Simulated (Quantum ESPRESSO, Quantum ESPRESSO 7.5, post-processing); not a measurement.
# 1T-PtTe2, 1 layer, stepped through biaxial strain

Aim: how the results for 1T-PtTe2, 1 layer change with biaxial strain.

Calculated with Quantum ESPRESSO 7.5; plane-wave DFT, PBE, GBRV ultrasoft pseudopotentials.

Most raw output is cut from this account.

## 1. Set-up

The cell holds 3 atoms: 2 Te and 1 Pt. Its edges and angles: a = 4.020 Å, b = 4.020 Å, c = 17.448 Å, α = 90.0°, β = 90.0°, γ = 120.0°. It derives from PtTe2. Vacuum lies along c.

Set-up: Cell and atoms are first relaxed; each strained cell is then held and the atoms relax in it. A periodic run with 15 Å of vacuum in the starting cell gives the vacuum levels, and bands follow along a path.

Members -2, -1, 0, 1 and 2 took the same steps and show in the table alone.

## 2. Variable-cell relaxation of the reference

What the set-up leaves free in this member is relaxed.

File ref.relax.in:

```
&control
  prefix = 'ref.relax'
  outdir = './out'
  pseudo_dir = './pseudo'
  nstep = 80
  forc_conv_thr = 0.0004
  calculation = 'vc-relax'
  etot_conv_thr = 1e-06
/
&system
  ibrav = 0
  nat = 3
  ntyp = 2
  ecutwfc = 50
  ecutrho = 250
  occupations = 'smearing'
  smearing = 'fd'
  degauss = 0.004
/
&electrons
  conv_thr = 1e-09
  mixing_beta = 0.4
  electron_maxstep = 120
  mixing_mode = 'plain'
/
&ions
/
&cell
  cell_dofree = '2Dxy'
  press_conv_thr = 0.3
/
ATOMIC_SPECIES
  Te  127.6000  te_pbe_v1.uspp.F.UPF
  Pt  195.0840  pt_pbe_v1.4.uspp.F.UPF
CELL_PARAMETERS angstrom
  4.02000000000000 0.00000000000000 0.00000000000000
  -2.01000000000000 3.48142212321344 0.00000000000000
  0.00000000000000 0.00000000000000 17.44832677557552
ATOMIC_POSITIONS crystal
  Te  0.666666666700 0.333333333300 0.429840642972
  Pt  0.000000000000 0.000000000000 0.500000000000
  Te  0.333333333300 0.666666666700 0.570159357028
K_POINTS automatic
  12 12 1 0 0 0
```

Launch:

```
> OMP_NUM_THREADS=1 mpirun -n 4 pw.x -nk 4 -in ref.relax.in > ref.relax.out
```

It took 4.3 min on 4 MPI ranks of Arm Neoverse V1, shared host; peak memory 0.77 GiB; 17 min of CPU time.

The steps of the relaxation:

| step | energy less that of the first step (eV) | largest force (eV/Å) | volume (Å³) |
| --- | --- | --- | --- |
| 1 | 0.0000 | 2.2347 | 244.19 |
| 2 | -0.2194 | 1.4149 | 247.22 |
| 3 | -0.3444 | 0.6426 | 250.09 |
| 4 | -0.3752 | 0.1435 | 251.75 |
| 5 | -0.3771 | 0.0636 | 251.64 |
| 6 | -0.3794 | 0.0017 | 251.03 |
| 7 | -0.3828 | 0.0635 | 249.48 |
| 8 | -0.3858 | 0.0794 | 247.17 |
| 9 | -0.3867 | 0.0391 | 246.03 |
| 10 | -0.3868 | 0.0067 | 245.88 |
| 11 | -0.3869 | 0.0002 | 245.95 |
| 12 | -0.3870 | 0.0002 | 245.95 |

| cell as run | before | after | change |
| --- | --- | --- | --- |
| a (Å) | 4.020 | 4.034 | +0.4 % |
| b (Å) | 4.020 | 4.034 | +0.4 % |

The atoms that moved most (Å, along periodic axes as changes of fractional coordinates times the final cell, across vacuum about the mean position):

| atom | dx | dy | dz | length |
| --- | --- | --- | --- | --- |
| Te1 | 0.000 | 0.000 | -0.174 | 0.174 |
| Te3 | 0.000 | 0.000 | 0.174 | 0.174 |

The relaxed structure:

```xyz
3
Lattice="4.0344 0.0000 0.0000 -2.0172 3.4939 0.0000 0.0000 0.0000 17.4483" Properties=species:S:1:pos:R:3
Te    2.0172    1.1646    7.3264
Pt    0.0000    0.0000    8.7242
Te    0.0000    2.3293   10.1220
```

 The last row is no step: it is a fresh SCF in the final cell with a new plane-wave basis, -0 meV from the row before.

Numbers from this step:

- free energy: -3588.6925 eV
- Fermi energy: 0.1375 eV

## 3. Relaxing the ions, -4 %

File m0.relax.in:

```
&control
  prefix = 'm0.relax'
  outdir = './out'
  pseudo_dir = './pseudo'
  nstep = 40
  forc_conv_thr = 0.0003
  calculation = 'relax'
  tstress = .true.
/
&system
  ibrav = 0
  nat = 3
  ntyp = 2
  ecutwfc = 50
  ecutrho = 250
  occupations = 'smearing'
  smearing = 'fd'
  degauss = 0.002
/
&electrons
  conv_thr = 1e-09
  mixing_beta = 0.4
  electron_maxstep = 120
  mixing_mode = 'plain'
/
&ions
/
ATOMIC_SPECIES
  Te  127.6000  te_pbe_v1.uspp.F.UPF
  Pt  195.0840  pt_pbe_v1.4.uspp.F.UPF
CELL_PARAMETERS angstrom
  3.87303004320000 0.00000000000000 0.00000000000000
  -1.93651502208000 3.35414240736000 0.00000000000000
  0.00000000000000 0.00000000000000 17.44832677600000
ATOMIC_POSITIONS crystal
  Te  0.666666666700 0.333333333300 0.419889915500
  Pt  0.000000000000 0.000000000000 0.500000000000
  Te  0.333333333300 0.666666666700 0.580110084500
K_POINTS automatic
  12 12 1 0 0 0
```

Launch:

```
> OMP_NUM_THREADS=1 mpirun -n 4 pw.x -nk 4 -in m0.relax.in > m0.relax.out
```

It took 1.7 min on 4 MPI ranks; peak memory 0.72 GiB; 6.7 min of CPU time.

Step by step:

| step | energy less that of the first step (eV) | largest force (eV/Å) |
| --- | --- | --- |
| 1 | 0.0000 | 1.0960 |
| 2 | -0.0428 | 0.8018 |
| 3 | -0.0748 | 0.4939 |
| 4 | -0.0954 | 0.0637 |
| 5 | -0.0957 | 0.0033 |

The atoms that moved most (Å):

| atom | dx | dy | dz | length |
| --- | --- | --- | --- | --- |
| Te1 | 0.000 | 0.000 | -0.090 | 0.090 |
| Te3 | 0.000 | 0.000 | 0.090 | 0.090 |

Final coordinates:

```xyz
3
Lattice="3.8730 0.0000 0.0000 -1.9365 3.3541 0.0000 0.0000 0.0000 17.4483" Properties=species:S:1:pos:R:3
Te    1.9365    1.1180    7.2363
Pt    0.0000    0.0000    8.7242
Te    0.0000    2.2361   10.2120
```

The relaxation lowers the energy by 32 meV an atom.

Read from the output:

| Item | Value |
| --- | --- |
| free energy | -3588.5718 eV |
| energy at zero smearing | -3588.5716 eV |
| Fermi energy | 0.68 eV |

## 4. Self-consistent run, -4 %

The self-consistent run of this member.

File m0.scf.in:

```
&control
  prefix = 'm0.scf'
  outdir = './out'
  pseudo_dir = './pseudo'
  calculation = 'scf'
  tprnfor = .true.
/
&system
  ibrav = 0
  nat = 3
  ntyp = 2
  ecutwfc = 40
  ecutrho = 200
  occupations = 'smearing'
  smearing = 'fd'
  degauss = 0.002
  nbnd = 18
/
&electrons
  conv_thr = 1e-09
  mixing_beta = 0.4
  electron_maxstep = 120
  mixing_mode = 'plain'
/
ATOMIC_SPECIES
  Te  127.6000  te_pbe_v1.uspp.F.UPF
  Pt  195.0840  pt_pbe_v1.4.uspp.F.UPF
CELL_PARAMETERS angstrom
  3.87303004320000 0.00000000000000 0.00000000000000
  -1.93651502208000 3.35414240736000 0.00000000000000
  0.00000000000000 0.00000000000000 17.44832677600000
ATOMIC_POSITIONS crystal
  Te  0.666666666700 0.333333333300 0.414726383500
  Pt  0.000000000000 0.000000000000 0.500000000000
  Te  0.333333333300 0.666666666700 0.585273616500
K_POINTS automatic
  12 12 1 0 0 0
```

Launch:

```
> OMP_NUM_THREADS=1 mpirun -n 4 pw.x -nk 4 -in m0.scf.in > m0.scf.out
```

It took 17 s on 4 MPI ranks; peak memory 0.48 GiB.

Read from the output:

| Quantity | Value |
| --- | --- |
| free energy | -3588.5514 eV |
| energy at zero smearing | -3588.5512 eV |
| Fermi energy | 0.6801 eV |
| valence top, on the run's zero | 0.5790 eV |
| conduction bottom, on the run's zero | 0.8031 eV |
| gap by band count | 0.2241 eV |

## 5. Electrostatic potential, -4 %

plot_num = 11 writes the bare and Hartree potential, from which vacuum levels or, in a crystal, the mean potential are read.

File m0.pot.in:

```
&inputpp
  prefix = 'm0.scf'
  outdir = './out'
  filplot = 'm0.pot.dat'
  plot_num = 11
/
```

Launch:

```
> OMP_NUM_THREADS=1 mpirun -n 4 pp.x -in m0.pot.in > m0.pot.out
```

Wall time 0.99 s (4 MPI ranks); peak memory 0.09 GiB; 3.7 s of CPU time.

Read from the output:

* slope of the potential above: 3.47e-4 eV/Å
* upper vacuum line continued to the top atoms, over the valence top: 4.378 eV
* slope of the potential below: -2.45e-4 eV/Å
* lower vacuum line continued to the bottom atoms, over the valence top: 4.378 eV
* vacuum level at the upper face over the valence top of the mesh: 4.380 eV
* vacuum level at the lower face over the valence top of the mesh: 4.380 eV

Electrostatic potential energy of an electron; zero at the highest filled level of the SCF mesh. The potential energy, planar mean by z:

z (Å), potential energy, planar mean (eV) and a bar from the least value:
```
        0        4.4 #################
        1        4.4 #################
        2        4.4 #################
        3        4.4 #################
        4        4.4 #################
        5        4.2 #################
        6        2.5 ###############
        7       15.7 ##############################
        8       -2.8 #########
        9      -11.3 
       10       15.7 ##############################
       11        2.0 ###############
       12        4.0 #################
       13        4.3 #################
       14        4.4 #################
       15        4.4 #################
       16        4.4 #################
       17        4.4 #################
```

## 6. Band structure, -4 %

Bands along a path place the edges.

m0.bands.in is the input of step 4 with these lines changed:

```diff
@@ -1,7 +1,6 @@
 &control
-  prefix = 'm0.scf'
+  prefix = 'm0.bands'
   outdir = './out'
   pseudo_dir = './pseudo'
-  calculation = 'scf'
-  tprnfor = .true.
+  calculation = 'bands'
 /
@@ -16,6 +15,6 @@
   degauss = 0.002
-  nbnd = 18
+  nbnd = 20
 /
 &electrons
-  conv_thr = 1e-09
+  conv_thr = 1e-07
   mixing_beta = 0.4
@@ -35,3 +34,7 @@
   Te  0.333333333300 0.666666666700 0.585273616500
-K_POINTS automatic
-  12 12 1 0 0 0
+K_POINTS crystal_b
+4
+  0.0000000000 0.0000000000 0.0000000000 12
+  0.5000000000 0.0000000000 0.0000000000 12
+  0.3333333333 0.3333333333 0.0000000000 12
+  0.0000000000 0.0000000000 0.0000000000 1
```

Launch:

```
> cp -r out/m0.scf.save out/m0.bands.save
> cp out/m0.scf.xml out/m0.bands.xml
> OMP_NUM_THREADS=1 mpirun -n 4 pw.x -nk 4 -in m0.bands.in > m0.bands.out
```

Run time: 20 s. Hardware: 4 MPI ranks; peak memory 0.34 GiB; 80 s of CPU time.

This step gave:

| Property | Result |
| --- | --- |
| valence top, on the run's zero | 0.5789 eV |
| conduction bottom, on the run's zero | 0.8030 eV |

Band numbers count within the set of bands kept for display. Electronic bands along the path, in eV, zero at the highest filled level of the SCF mesh; v1 is the highest filled band, c1 the lowest empty one:

| point | v4 | v3 | v2 | v1 | c1 | c2 | c3 | c4 |
| --- | --- | --- | --- | --- | --- | --- | --- | --- |
| Γ | -2.47 | -1.32 | 0.00 | 0.00 | 2.24 | 2.24 | 3.38 | 3.92 |
| halfway | -3.12 | -1.48 | -1.10 | -0.70 | 0.50 | 1.76 | 3.83 | 4.37 |
| M | -3.11 | -2.83 | -2.20 | -2.02 | 1.32 | 1.78 | 2.88 | 4.60 |
| halfway | -3.15 | -3.14 | -1.99 | -1.81 | 0.74 | 1.19 | 3.62 | 5.48 |
| K | -3.32 | -3.13 | -1.88 | -1.88 | 0.65 | 0.65 | 3.80 | 6.10 |
| halfway | -3.13 | -1.64 | -1.55 | -0.76 | 0.60 | 1.14 | 4.61 | 4.76 |
| Γ | -2.47 | -1.32 | 0.00 | 0.00 | 2.24 | 2.24 | 3.38 | 3.92 |

Along this path the valence top lies at Γ and the conduction bottom between K and Γ.

## 7. Relaxation with pw.x, -3 %

File m1.relax.in:

```
&control
  prefix = 'm1.relax'
  outdir = './out'
  pseudo_dir = './pseudo'
  nstep = 40
  forc_conv_thr = 0.0003
  calculation = 'relax'
  tstress = .true.
/
&system
  ibrav = 0
  nat = 3
  ntyp = 2
  ecutwfc = 50
  ecutrho = 250
  occupations = 'smearing'
  smearing = 'fd'
  degauss = 0.002
/
&electrons
  conv_thr = 1e-09
  mixing_beta = 0.4
  electron_maxstep = 120
  mixing_mode = 'plain'
/
&ions
/
ATOMIC_SPECIES
  Te  127.6000  te_pbe_v1.uspp.F.UPF
  Pt  195.0840  pt_pbe_v1.4.uspp.F.UPF
CELL_PARAMETERS angstrom
  3.91337410615000 0.00000000000000 0.00000000000000
  -1.95668705356000 3.38908139077000 0.00000000000000
  0.00000000000000 0.00000000000000 17.44832677600000
ATOMIC_POSITIONS crystal
  Te  0.666666666700 0.333333333300 0.419889915500
  Pt  0.000000000000 0.000000000000 0.500000000000
  Te  0.333333333300 0.666666666700 0.580110084500
K_POINTS automatic
  12 12 1 0 0 0
```

Launch:

```
> OMP_NUM_THREADS=1 mpirun -n 4 pw.x -nk 4 -in m1.relax.in > m1.relax.out
```

It took 1.7 min on 4 MPI ranks; peak memory 0.73 GiB; 6.8 min of CPU time.

Step by step:

| step | energy less that of the first step (eV) | largest force (eV/Å) |
| --- | --- | --- |
| 1 | 0.0000 | 0.7797 |
| 2 | -0.0218 | 0.5816 |
| 3 | -0.0386 | 0.3713 |
| 4 | -0.0503 | 0.0707 |
| 5 | -0.0507 | 0.0026 |

The atoms that moved most (Å):

| atom | dx | dy | dz | length |
| --- | --- | --- | --- | --- |
| Te1 | 0.000 | 0.000 | -0.066 | 0.066 |
| Te3 | 0.000 | 0.000 | 0.066 | 0.066 |

The relaxed structure:

```xyz
3
Lattice="3.9134 0.0000 0.0000 -1.9567 3.3891 0.0000 0.0000 0.0000 17.4483" Properties=species:S:1:pos:R:3
Te    1.9567    1.1297    7.2600
Pt    0.0000    0.0000    8.7242
Te    0.0000    2.2594   10.1884
```

The relaxation lowers the energy by 17 meV an atom.

This step gave:

* free energy: -3588.6248 eV
* Fermi energy: 0.5418 eV

## 8. SCF with pw.x, -3 %

File m1.scf.in:

```
&control
  prefix = 'm1.scf'
  outdir = './out'
  pseudo_dir = './pseudo'
  calculation = 'scf'
  tprnfor = .true.
/
&system
  ibrav = 0
  nat = 3
  ntyp = 2
  ecutwfc = 40
  ecutrho = 200
  occupations = 'smearing'
  smearing = 'fd'
  degauss = 0.002
  nbnd = 18
/
&electrons
  conv_thr = 1e-09
  mixing_beta = 0.4
  electron_maxstep = 120
  mixing_mode = 'plain'
/
ATOMIC_SPECIES
  Te  127.6000  te_pbe_v1.uspp.F.UPF
  Pt  195.0840  pt_pbe_v1.4.uspp.F.UPF
CELL_PARAMETERS angstrom
  3.91337410615000 0.00000000000000 0.00000000000000
  -1.95668705356000 3.38908139077000 0.00000000000000
  0.00000000000000 0.00000000000000 17.44832677600000
ATOMIC_POSITIONS crystal
  Te  0.666666666700 0.333333333300 0.416084264100
  Pt  0.000000000000 0.000000000000 0.500000000000
  Te  0.333333333300 0.666666666700 0.583915735900
K_POINTS automatic
  12 12 1 0 0 0
```

Launch:

```
> OMP_NUM_THREADS=1 mpirun -n 4 pw.x -nk 4 -in m1.scf.in > m1.scf.out
```

The job ended after 17 s (4 MPI ranks; peak memory 0.48 GiB; 68 s of CPU time).

Numbers from this step:

| Quantity | Value |
| --- | --- |
| free energy | -3588.6043 eV |
| Fermi energy | 0.542 eV |
| valence top, on the run's zero | 0.3641 eV |
| conduction bottom, on the run's zero | 0.7416 eV |
| gap by band count | 0.3774 eV |

## 9. Relaxing the ions, 3 %

File m7.relax.in:

```
&control
  prefix = 'm7.relax'
  outdir = './out'
  pseudo_dir = './pseudo'
  nstep = 40
  forc_conv_thr = 0.0003
  calculation = 'relax'
  tstress = .true.
/
&system
  ibrav = 0
  nat = 3
  ntyp = 2
  ecutwfc = 50
  ecutrho = 250
  occupations = 'smearing'
  smearing = 'fd'
  degauss = 0.002
/
&electrons
  conv_thr = 1e-09
  mixing_beta = 0.4
  electron_maxstep = 120
  mixing_mode = 'plain'
/
&ions
/
ATOMIC_SPECIES
  Te  127.6000  te_pbe_v1.uspp.F.UPF
  Pt  195.0840  pt_pbe_v1.4.uspp.F.UPF
CELL_PARAMETERS angstrom
  4.15543848385000 0.00000000000000 0.00000000000000
  -2.07771924244000 3.59871529123000 0.00000000000000
  0.00000000000000 0.00000000000000 17.44832677600000
ATOMIC_POSITIONS crystal
  Te  0.666666666700 0.333333333300 0.419889915500
  Pt  0.000000000000 0.000000000000 0.500000000000
  Te  0.333333333300 0.666666666700 0.580110084500
K_POINTS automatic
  12 12 1 0 0 0
```

Launch:

```
> OMP_NUM_THREADS=1 mpirun -n 4 pw.x -nk 4 -in m7.relax.in > m7.relax.out
```

Elapsed: 2.1 min, on 4 MPI ranks; peak memory 0.79 GiB.

Relaxation path:

| step | energy less that of the first step (eV) | largest force (eV/Å) |
| --- | --- | --- |
| 1 | 0.0000 | 0.5715 |
| 2 | -0.0122 | 0.4680 |
| 3 | -0.0228 | 0.3514 |
| 4 | -0.0330 | 0.1714 |
| 5 | -0.0361 | 0.0057 |
| 6 | -0.0361 | 0.0001 |

The atoms that moved most (Å):

| atom | dx | dy | dz | length |
| --- | --- | --- | --- | --- |
| Te1 | 0.000 | 0.000 | 0.062 | 0.062 |
| Te3 | 0.000 | 0.000 | -0.062 | 0.062 |

The relaxed structure:

```
CELL_PARAMETERS angstrom
4.15544 0.00000 0.00000
-2.07772 3.59872 0.00000
0.00000 0.00000 17.44833
ATOMIC_POSITIONS crystal
Te 0.66667 0.33333 0.42344
Pt 0.00000 0.00000 0.50000
Te 0.33333 0.66667 0.57656
```

The relaxation lowers the energy by 12 meV an atom.

Numbers from this step:

```
free energy  : -3588.6323 eV
Fermi energy : -0.1783 eV
```

## 10. SCF with pw.x, 3 %

File m7.scf.in:

```
&control
  prefix = 'm7.scf'
  outdir = './out'
  pseudo_dir = './pseudo'
  calculation = 'scf'
  tprnfor = .true.
/
&system
  ibrav = 0
  nat = 3
  ntyp = 2
  ecutwfc = 40
  ecutrho = 200
  occupations = 'smearing'
  smearing = 'fd'
  degauss = 0.002
  nbnd = 18
/
&electrons
  conv_thr = 1e-09
  mixing_beta = 0.4
  electron_maxstep = 120
  mixing_mode = 'plain'
/
ATOMIC_SPECIES
  Te  127.6000  te_pbe_v1.uspp.F.UPF
  Pt  195.0840  pt_pbe_v1.4.uspp.F.UPF
CELL_PARAMETERS angstrom
  4.15543848385000 0.00000000000000 0.00000000000000
  -2.07771924244000 3.59871529123000 0.00000000000000
  0.00000000000000 0.00000000000000 17.44832677600000
ATOMIC_POSITIONS crystal
  Te  0.666666666700 0.333333333300 0.423442874000
  Pt  0.000000000000 0.000000000000 0.500000000000
  Te  0.333333333300 0.666666666700 0.576557126000
K_POINTS automatic
  12 12 1 0 0 0
```

Launch:

```
> OMP_NUM_THREADS=1 mpirun -n 4 pw.x -nk 4 -in m7.scf.in > m7.scf.out
```

The job ended after 18 s (4 MPI ranks; peak memory 0.51 GiB; 72 s of CPU time).

This step gave:

```
free energy                          : -3588.6124 eV
Fermi energy                         : -0.1781 eV
valence top, on the run's zero       : -0.5570 eV
conduction bottom, on the run's zero : 0.1809 eV
gap by band count                    : 0.7380 eV
```

## 11. Relaxing the ions, 4 %

File m8.relax.in:

```
&control
  prefix = 'm8.relax'
  outdir = './out'
  pseudo_dir = './pseudo'
  nstep = 40
  forc_conv_thr = 0.0003
  calculation = 'relax'
  tstress = .true.
/
&system
  ibrav = 0
  nat = 3
  ntyp = 2
  ecutwfc = 50
  ecutrho = 250
  occupations = 'smearing'
  smearing = 'fd'
  degauss = 0.002
/
&electrons
  conv_thr = 1e-09
  mixing_beta = 0.4
  electron_maxstep = 120
  mixing_mode = 'plain'
/
&ions
/
ATOMIC_SPECIES
  Te  127.6000  te_pbe_v1.uspp.F.UPF
  Pt  195.0840  pt_pbe_v1.4.uspp.F.UPF
CELL_PARAMETERS angstrom
  4.19578254680000 0.00000000000000 0.00000000000000
  -2.09789127392000 3.63365427464000 0.00000000000000
  0.00000000000000 0.00000000000000 17.44832677600000
ATOMIC_POSITIONS crystal
  Te  0.666666666700 0.333333333300 0.419889915500
  Pt  0.000000000000 0.000000000000 0.500000000000
  Te  0.333333333300 0.666666666700 0.580110084500
K_POINTS automatic
  12 12 1 0 0 0
```

Launch:

```
> OMP_NUM_THREADS=1 mpirun -n 4 pw.x -nk 4 -in m8.relax.in > m8.relax.out
```

Elapsed: 2.2 min, on 4 MPI ranks; peak memory 0.71 GiB.

Relaxation path:

| step | energy less that of the first step (eV) | largest force (eV/Å) |
| --- | --- | --- |
| 1 | 0.0000 | 0.7237 |
| 2 | -0.0197 | 0.6001 |
| 3 | -0.0371 | 0.4600 |
| 4 | -0.0544 | 0.2422 |
| 5 | -0.0608 | 0.0104 |
| 6 | -0.0608 | 0.0002 |

The atoms that moved most (Å):

| atom | dx | dy | dz | length |
| --- | --- | --- | --- | --- |
| Te1 | 0.000 | 0.000 | 0.082 | 0.082 |
| Te3 | 0.000 | 0.000 | -0.082 | 0.082 |

Final coordinates:

```xyz
3
Lattice="4.1958 0.0000 0.0000 -2.0979 3.6337 0.0000 0.0000 0.0000 17.4483" Properties=species:S:1:pos:R:3
Te    2.0979    1.2112    7.4084
Pt    0.0000    0.0000    8.7242
Te    0.0000    2.4224   10.0399
```

The relaxation lowers the energy by 20 meV an atom.

This step gave:

| Quantity | Value |
| --- | --- |
| free energy | -3588.5866 eV |
| Fermi energy | -0.2674 eV |

## 12. SCF with pw.x, 4 %

File m8.scf.in:

```
&control
  prefix = 'm8.scf'
  outdir = './out'
  pseudo_dir = './pseudo'
  calculation = 'scf'
  tprnfor = .true.
/
&system
  ibrav = 0
  nat = 3
  ntyp = 2
  ecutwfc = 40
  ecutrho = 200
  occupations = 'smearing'
  smearing = 'fd'
  degauss = 0.002
  nbnd = 18
/
&electrons
  conv_thr = 1e-09
  mixing_beta = 0.4
  electron_maxstep = 120
  mixing_mode = 'plain'
/
ATOMIC_SPECIES
  Te  127.6000  te_pbe_v1.uspp.F.UPF
  Pt  195.0840  pt_pbe_v1.4.uspp.F.UPF
CELL_PARAMETERS angstrom
  4.19578254680000 0.00000000000000 0.00000000000000
  -2.09789127392000 3.63365427464000 0.00000000000000
  0.00000000000000 0.00000000000000 17.44832677600000
ATOMIC_POSITIONS crystal
  Te  0.666666666700 0.333333333300 0.424592181100
  Pt  0.000000000000 0.000000000000 0.500000000000
  Te  0.333333333300 0.666666666700 0.575407818900
K_POINTS automatic
  12 12 1 0 0 0
```

Launch:

```
> OMP_NUM_THREADS=1 mpirun -n 4 pw.x -nk 4 -in m8.scf.in > m8.scf.out
```

Elapsed: 17 s, on 4 MPI ranks; peak memory 0.71 GiB.

This step gave:

* free energy: -3588.5668 eV
* Fermi energy: -0.2672 eV
* valence top, on the run's zero: -0.6002 eV
* conduction bottom, on the run's zero: 0.04658 eV
* gap by band count: 0.6468 eV

## 13. The series side by side

The series in one table, energies over the lowest:

| biaxial strain | energy (eV) | gap along the path (eV) | upper vacuum level over the valence top of the mesh (eV) | lower vacuum level over that top (eV) |
| --- | --- | --- | --- | --- |
| -4 % | 0.1208 | 0.2241 | 4.38 | 4.38 |
| -3 % | 0.0677 | 0.3774 | 4.497 | 4.497 |
| -2 % | 0.0301 | 0.5199 | 4.608 | 4.608 |
| -1 % | 0.0077 | 0.6524 | 4.711 | 4.711 |
| 0 % | 0.0000 | 0.7644 | 4.808 | 4.808 |
| 1 % | 0.0066 | 0.81 | 4.898 | 4.898 |
| 2 % | 0.0269 | 0.7935 | 4.931 | 4.931 |
| 3 % | 0.0602 | 0.7106 | 4.889 | 4.889 |
| 4 % | 0.1059 | 0.6278 | 4.852 | 4.853 |

## 14. The arithmetic

A parabola through the energies within ±2 % has E = 71.24 eV × ε² -0.077 eV × ε; for the curvature, over A = 14.096 Å² this is 71.24 × 1/14.096 × 16.02 = 81 N/m.

## 15. What came out

| Quantity | Value |
| --- | --- |
| C11 + C12 | 81 N/m |
| gap along the path, at -4 % and at 4 % | 0.22, 0.63 eV |
| upper vacuum level over the valence top of the mesh, at -4 % and at 4 % | 4.38, 4.85 eV |
| lower vacuum level over that top, at -4 % and at 4 % | 4.38, 4.85 eV |

The series holds 9 members; C11 + C12: 81 N/m (PBE, GBRV ultrasoft). The energy is lowest near zero strain. From -4 % to 4 % the gap along the path goes from 0.22 to 0.63 eV by way of 0.81 at 1 %. From -4 % to 4 % the upper vacuum level over the valence top of the mesh goes from 4.38 to 4.85 eV by way of 4.93 at 2 %. From -4 % to 4 % the lower vacuum level over that top goes from 4.38 to 4.85 eV by way of 4.93 at 2 %. Semilocal gaps are too small; the 1×1 cell can't ripple over many cells under compression as a free sheet would. No spin-orbit coupling.

[Logs are printed without paths, hosts, clocks, repeated set-up lines and the standing remarks that a program may print on its own settings, such as how far it seeks lower states.]

[Hosts, paths, dates, database ids (printed as entryN), source tags and the programs' standing remarks are cut or masked in the printed files.]

[Maps of the electrostatic potential energy from the unnamed code leave out the sawtooth potential of an applied field or a dipole correction, so their vacuum need not be flat; planar profiles and work functions include it.]
